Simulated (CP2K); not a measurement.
# NEXAFS of maleic anhydride from linear-response TDDFT

Wanted: line positions and strengths at the O K edge of maleic anhydride.

Calculated with CP2K 2026.2; linear-response TDDFT with core-valence separation, all-electron GAPW.

Most raw output is cut from this account.

## Step 1: The structure

Bond lengths: O1–C2 1.216 Å, C2–O3 1.348 Å, O3–C4 1.348 Å, C4–O5 1.216 Å, C4–C6 1.455 Å, C2–C7 1.455 Å, C6–C7 1.326 Å, C6–H8 1.075 Å, C7–H9 1.075 Å. Angles: O1–C2–O3 127.0°, O1–C2–C7 125.0°, O3–C2–C7 108.0°, C2–O3–C4 109.1°, O3–C4–O5 127.0°, O3–C4–C6 108.0°, O5–C4–C6 125.0°, C4–C6–C7 107.4°, C4–C6–H8 123.7°, C7–C6–H8 128.9°, C2–C7–C6 107.4°, C2–C7–H9 123.7°, C6–C7–H9 128.9°.

## Step 2: Relaxing the start structure

The start structure is a rough guess, built from the bonding pattern.

Contents of run.inp:

```
&GLOBAL
  PROJECT mol
  RUN_TYPE GEO_OPT
  PRINT_LEVEL LOW
  PREFERRED_DIAG_LIBRARY SCALAPACK
&END GLOBAL
&MOTION
  &GEO_OPT
    OPTIMIZER BFGS
    MAX_ITER 60
    MAX_FORCE 6.0E-4
    MAX_DR 6.0E-3
    RMS_DR 3.0E-3
  &END GEO_OPT
&END MOTION
&FORCE_EVAL
  &DFT
    BASIS_SET_FILE_NAME BASIS_MOLOPT_UZH
    POTENTIAL_FILE_NAME POTENTIAL_UZH
    CHARGE 0
    &MGRID
      CUTOFF 320
      REL_CUTOFF 40
    &END MGRID
    &SCF
      EPS_SCF 1.0E-6
      MAX_SCF 60
    &END SCF
    &XC
      &XC_FUNCTIONAL PBE
      &END XC_FUNCTIONAL
    &END XC
  &END DFT
  &SUBSYS
    &CELL
      ABC 12 12 12
      PERIODIC XYZ
    &END CELL
    &TOPOLOGY
      &CENTER_COORDINATES
      &END CENTER_COORDINATES
    &END TOPOLOGY
    &COORD
      O     2.442800    0.305400    0.195300
      C     1.229400    0.286800    0.122300
      O     0.392800    1.334400    0.263300
      C    -0.877500    0.908700    0.113600
      O    -1.886800    1.583500    0.177400
      C    -0.845300   -0.522800   -0.142800
      C     0.426900   -0.898400   -0.137600
      H    -1.725400   -1.119700   -0.301000
      H     0.843000   -1.877900   -0.290400
    &END COORD
    &KIND O
      BASIS_SET TZV2P-MOLOPT-PBE-GTH-q6
      POTENTIAL GTH-PBE-q6
    &END KIND
    &KIND C
      BASIS_SET TZV2P-MOLOPT-PBE-GTH-q4
      POTENTIAL GTH-PBE-q4
    &END KIND
    &KIND H
      BASIS_SET TZV2P-MOLOPT-PBE-GTH-q1
      POTENTIAL GTH-PBE-q1
    &END KIND
  &END SUBSYS
&END FORCE_EVAL
```

On the command line:

```bash
> OMP_NUM_THREADS=4 cp2k.psmp -i run.inp -o run.out
```

Wall time 3.5 min (4 threads of Arm Neoverse V1, shared host); peak memory 1.1 GiB.

The optimisation converged. Bond lengths (Å): O1–C2 1.207, C2–O3 1.417, C2–C7 1.486, O3–C4 1.420, C4–O5 1.207, C4–C6 1.487, C6–C7 1.340, C–H 1.086.

## Step 3: O K edge, PBEh(45%), aug-cc-pVDZ

One atom of each bonding pattern is excited: O1 (bonded to C), counted 2 times and O3 (bonded to 2 C).

Contents of run.inp:

```
&GLOBAL
  PROJECT mol
  RUN_TYPE ENERGY
  PRINT_LEVEL LOW
  PREFERRED_DIAG_LIBRARY SCALAPACK
&END GLOBAL
&FORCE_EVAL
  &DFT
    BASIS_SET_FILE_NAME EMSL_BASIS_SETS
    POTENTIAL_FILE_NAME POTENTIAL
    AUTO_BASIS RI_XAS MEDIUM
    CHARGE 0
    &MGRID
      CUTOFF 300
      REL_CUTOFF 50
      NGRIDS 5
    &END MGRID
    &QS
      METHOD GAPW
    &END QS
    &POISSON
      PERIODIC NONE
      PSOLVER WAVELET
    &END POISSON
    &SCF
      SCF_GUESS ATOMIC
      EPS_SCF 1.0E-07
      MAX_SCF 60
    &END SCF
    &XC
      &XC_FUNCTIONAL
        &HYB_GGA_XC_PBEH
          _BETA 0.45
        &END HYB_GGA_XC_PBEH
      &END XC_FUNCTIONAL
      &HF
        FRACTION 0.45
        &MEMORY
          MAX_MEMORY 6000
        &END MEMORY
      &END HF
    &END XC
    &XAS_TDP
      &DONOR_STATES
        DEFINE_EXCITED BY_INDEX
        ATOM_LIST 1 3
        STATE_TYPES 1s 1s
        N_SEARCH 7
        LOCALIZE
      &END DONOR_STATES
      TAMM_DANCOFF T
      N_EXCITED 30
      GRID O 150 200
      &KERNEL
        RI_REGION 3
        &XC_FUNCTIONAL
          &HYB_GGA_XC_PBEH
            _BETA 0.45
          &END HYB_GGA_XC_PBEH
        &END XC_FUNCTIONAL
        &EXACT_EXCHANGE
          FRACTION 0.45
        &END EXACT_EXCHANGE
      &END KERNEL
    &END XAS_TDP
    &LOCALIZE
    &END LOCALIZE
  &END DFT
  &SUBSYS
    &CELL
      ABC 13 13 13
      PERIODIC NONE
    &END CELL
    &TOPOLOGY
      &CENTER_COORDINATES
      &END CENTER_COORDINATES
    &END TOPOLOGY
    &COORD
      O     2.472128    0.321985    0.198534
      C     1.269748    0.250444    0.119402
      O     0.423285    1.375241    0.284035
      C    -0.911846    0.920329    0.119714
      O    -1.868291    1.653120    0.198919
      C    -0.866480   -0.541496   -0.150527
      C     0.414342   -0.934341   -0.150755
      H    -1.769798   -1.123202   -0.309661
      H     0.836912   -1.922079   -0.309661
    &END COORD
    &KIND O
      BASIS_SET aug-cc-pVDZ
      POTENTIAL ALL
    &END KIND
    &KIND C
      BASIS_SET aug-cc-pVDZ
      POTENTIAL ALL
    &END KIND
    &KIND H
      BASIS_SET aug-cc-pVDZ
      POTENTIAL ALL
    &END KIND
  &END SUBSYS
&END FORCE_EVAL
```

Elapsed: 49 s, on 4 threads; peak memory 2 GiB; 2.2 min of CPU time.

179 basis functions. The leading line of an atom is its first one with 35 % of the strongest within 2.5 eV of its lowest line over the strength cut. The first lines with a strength over 0.0015, states within 0.01 eV together:

| atom | energy (eV) | states | strength, one atom |
| --- | --- | --- | --- |
| O1 (bonded to C), 2 alike | 526.44 | 1 | 0.0384 |
|  | 531.58 | 1 | 0.0054 |
|  | 533.21 | 1 | 0.0041 |
|  | 534.06 | 1 | 0.0038 |
|  | 534.30 | 1 | 0.0032 |
|  | 535.32 | 1 | 0.0016 |
|  | 535.47 | 1 | 0.0055 |
| O3 (bonded to 2 C) | 531.66 | 1 | 0.0255 |
|  | 533.19 | 1 | 0.0096 |
|  | 533.91 | 1 | 0.0488 |
|  | 534.48 | 1 | 0.0036 |
|  | 534.80 | 1 | 0.0189 |
|  | 534.92 | 1 | 0.0040 |
|  | 535.83 | 1 | 0.0027 |

On this uncorrected scale the thresholds (GW2X ionisation energy less its shift, from the run below) lie at O1 534.1 and O3 535.5 eV; lines above them are discretised continuum.

Broadened with Gaussians of full width 0.5 eV, alike atoms added (oscillator strength per eV; rows of zeros left out):

| E (eV) | sum | O1 | O3 |
| --- | --- | --- | --- |
| 525.75 | 0.001 | 0.001 | 0.000 |
| 526.00 | 0.017 | 0.017 | 0.000 |
| 526.25 | 0.096 | 0.096 | 0.000 |
| 526.50 | 0.138 | 0.138 | 0.000 |
| 526.75 | 0.050 | 0.050 | 0.000 |
| 527.00 | 0.005 | 0.005 | 0.000 |
| 531.00 | 0.001 | 0.001 | 0.000 |
| 531.25 | 0.013 | 0.006 | 0.007 |
| 531.50 | 0.055 | 0.019 | 0.035 |
| 531.75 | 0.059 | 0.015 | 0.044 |
| 532.00 | 0.017 | 0.003 | 0.014 |
| 532.25 | 0.002 | 0.001 | 0.001 |
| 532.50 | 0.001 | 0.001 | 0.000 |
| 532.75 | 0.004 | 0.002 | 0.002 |
| 533.00 | 0.025 | 0.013 | 0.012 |
| 533.25 | 0.037 | 0.019 | 0.018 |
| 533.50 | 0.030 | 0.010 | 0.020 |
| 533.75 | 0.079 | 0.011 | 0.068 |
| 534.00 | 0.106 | 0.021 | 0.085 |
| 534.25 | 0.054 | 0.022 | 0.032 |
| 534.50 | 0.035 | 0.012 | 0.023 |
| 534.75 | 0.051 | 0.008 | 0.043 |
| 535.00 | 0.044 | 0.012 | 0.032 |
| 535.25 | 0.031 | 0.024 | 0.007 |
| 535.50 | 0.034 | 0.032 | 0.003 |
| 535.75 | 0.035 | 0.029 | 0.006 |
| 536.00 | 0.037 | 0.031 | 0.006 |
| 536.25 | 0.021 | 0.019 | 0.002 |
| 536.50 | 0.015 | 0.014 | 0.001 |
| 536.75 | 0.020 | 0.018 | 0.002 |
| 537.00 | 0.028 | 0.026 | 0.002 |
| 537.25 | 0.044 | 0.042 | 0.002 |
| 537.50 | 0.036 | 0.035 | 0.001 |
| 537.75 | 0.022 | 0.020 | 0.001 |
| 538.00 | 0.010 | 0.008 | 0.003 |
| 538.25 | 0.019 | 0.014 | 0.005 |
| 538.50 | 0.039 | 0.027 | 0.012 |
| 538.75 | 0.042 | 0.023 | 0.019 |
| 539.00 | 0.034 | 0.021 | 0.013 |

## Step 4: GW2X correction, O K edge

Changed: GW2X switched on. The orbitals of the earlier run with this functional and basis are copied in, so most of the SCF is skipped.

run.inp, as its differences from that of step 3:

```diff
@@ -25,3 +25,3 @@
     &SCF
-      SCF_GUESS ATOMIC
+      SCF_GUESS RESTART
       EPS_SCF 1.0E-07
@@ -64,2 +64,4 @@
       &END KERNEL
+      &GW2X
+      &END GW2X
     &END XAS_TDP
```

The job ended after 18 s (4 threads; peak memory 2.1 GiB; 49 s of CPU time).

The closing ENERGY line (-377.253 Ha) differs from the SCF total energy (-378.937 Ha); it is printed after the GW2X step and isn't used here.

Against PBEh(45%) in aug-cc-pVDZ, the leading lines move by +4.82 eV (O1, to 531.26) and +4.40 eV (O3, to 536.06).

| atom | GW2X shift (eV) | core ionisation energy (eV) | leading line (eV) | term value (eV) |
| --- | --- | --- | --- | --- |
| O1 | 4.82 | 538.91 | 531.26 | 7.65 |
| O3 | 4.40 | 539.88 | 536.06 | 3.82 |

## Step 5: Another functional, O K edge

Changed: functional from PBEh(45%) to PBEh(60%).

run.inp, as its differences from that of step 3:

```diff
@@ -32,3 +32,3 @@
         &HYB_GGA_XC_PBEH
-          _BETA 0.45
+          _BETA 0.60
         &END HYB_GGA_XC_PBEH
@@ -36,3 +36,3 @@
       &HF
-        FRACTION 0.45
+        FRACTION 0.6
         &MEMORY
@@ -57,3 +57,3 @@
           &HYB_GGA_XC_PBEH
-            _BETA 0.45
+            _BETA 0.60
           &END HYB_GGA_XC_PBEH
@@ -61,3 +61,3 @@
         &EXACT_EXCHANGE
-          FRACTION 0.45
+          FRACTION 0.6
         &END EXACT_EXCHANGE
```

It took 47 s on 4 threads; peak memory 2 GiB.

Against PBEh(45%) in aug-cc-pVDZ, the leading lines move by +5.81 eV (O1, to 532.25) and +6.38 eV (O3, to 538.04); the strength of O1's goes from 0.0384 to 0.0453. The next line of O1 over the strength cut lies 6.44 eV higher, against 5.14.

## Step 6: Another basis, O K edge

Changed: basis from aug-cc-pVDZ to pc-1.

run.inp, as its differences from that of step 3:

```diff
@@ -89,3 +89,3 @@
     &KIND O
-      BASIS_SET aug-cc-pVDZ
+      BASIS_SET pc-1
       POTENTIAL ALL
@@ -93,3 +93,3 @@
     &KIND C
-      BASIS_SET aug-cc-pVDZ
+      BASIS_SET pc-1
       POTENTIAL ALL
@@ -97,3 +97,3 @@
     &KIND H
-      BASIS_SET aug-cc-pVDZ
+      BASIS_SET pc-1
       POTENTIAL ALL
```

The job ended after 32 s (4 threads; peak memory 1.4 GiB).

Against PBEh(45%) in aug-cc-pVDZ, the leading lines move by -0.78 eV (O1, to 525.66) and -0.62 eV (O3, to 531.04); the strength of O1's goes from 0.0384 to 0.0403. The next line of O1 over the strength cut lies 5.26 eV higher, against 5.14.

| atom | energy (eV) | states | strength, one atom |
| --- | --- | --- | --- |
| O1 (bonded to C), 2 alike | 525.66 | 1 | 0.0403 |
|  | 530.92 | 1 | 0.0066 |
|  | 533.31 | 1 | 0.0039 |
|  | 534.13 | 1 | 0.0153 |
| O3 (bonded to 2 C) | 531.04 | 1 | 0.0268 |
|  | 532.92 | 1 | 0.0263 |
|  | 533.32 | 1 | 0.0563 |
|  | 537.41 | 1 | 0.0019 |

## Step 7: Scalar relativity, O K edge

Changed: relativity from none to ZORA.

run.inp, as its differences from that of step 3:

```diff
@@ -29,2 +29,7 @@
     &END SCF
+    &RELATIVISTIC
+      METHOD ZORA
+      ZORA_TYPE MP
+      TRANSFORMATION ATOM
+    &END RELATIVISTIC
     &XC
```

Run time: 51 s. Hardware: 4 threads; peak memory 2 GiB.

Against PBEh(45%) in aug-cc-pVDZ, the leading lines move by +0.95 eV (O1, to 527.39) and +0.95 eV (O3, to 532.61).

## Step 8: The O K edge level by level

| level | exact exchange (%) | O1 (eV) | O3 (eV) |
| --- | --- | --- | --- |
| PBEh(45%) | 45 | 526.44 | 531.66 |
| PBEh(60%) | 60 | 532.25 | 538.04 |
| PBEh(45%) + GW2X | 45 | 531.26 | 536.06 |

Leading lines.

## Step 9: Summary of results

```yaml
o_1s_ionisation_energy_pbeh_45_gw2x: O1 538.91 and O3 539.88 eV
o_k_edge_leading_lines_pbeh_45_gw2x: O1 531.26 eV and O3 536.06 eV
```

ZORA raises the O K line by 0.95 eV in this basis. At the O K edge the leading line of O1 moves from 526.4 eV (PBEh(45%)) to 532.2 eV (PBEh(60%)); with GW2X it lies at 531.3 eV (PBEh(45%)). At PBEh(45%) + GW2X the leading lines run from O1 (bonded to C) to O3 (bonded to 2 C) over 4.80 eV. Lines are vertical, at one geometry, with no vibrational structure. GW2X ionisation energies and lines can be off by 1 to 2 eV either way, and a good line position may hide errors that cancel. These values hold no scalar relativity, about 0.4 eV for O 1s. Rydberg lines, and the discretised continuum above threshold, depend on the basis and the box.

[Logs are printed without paths, hosts, clocks, repeated set-up lines and the standing remarks that a program may print on its own settings, such as how far it seeks lower states.]

[Hosts, paths, dates, database ids (printed as entryN), source tags and the programs' standing remarks are cut or masked in the printed files.]
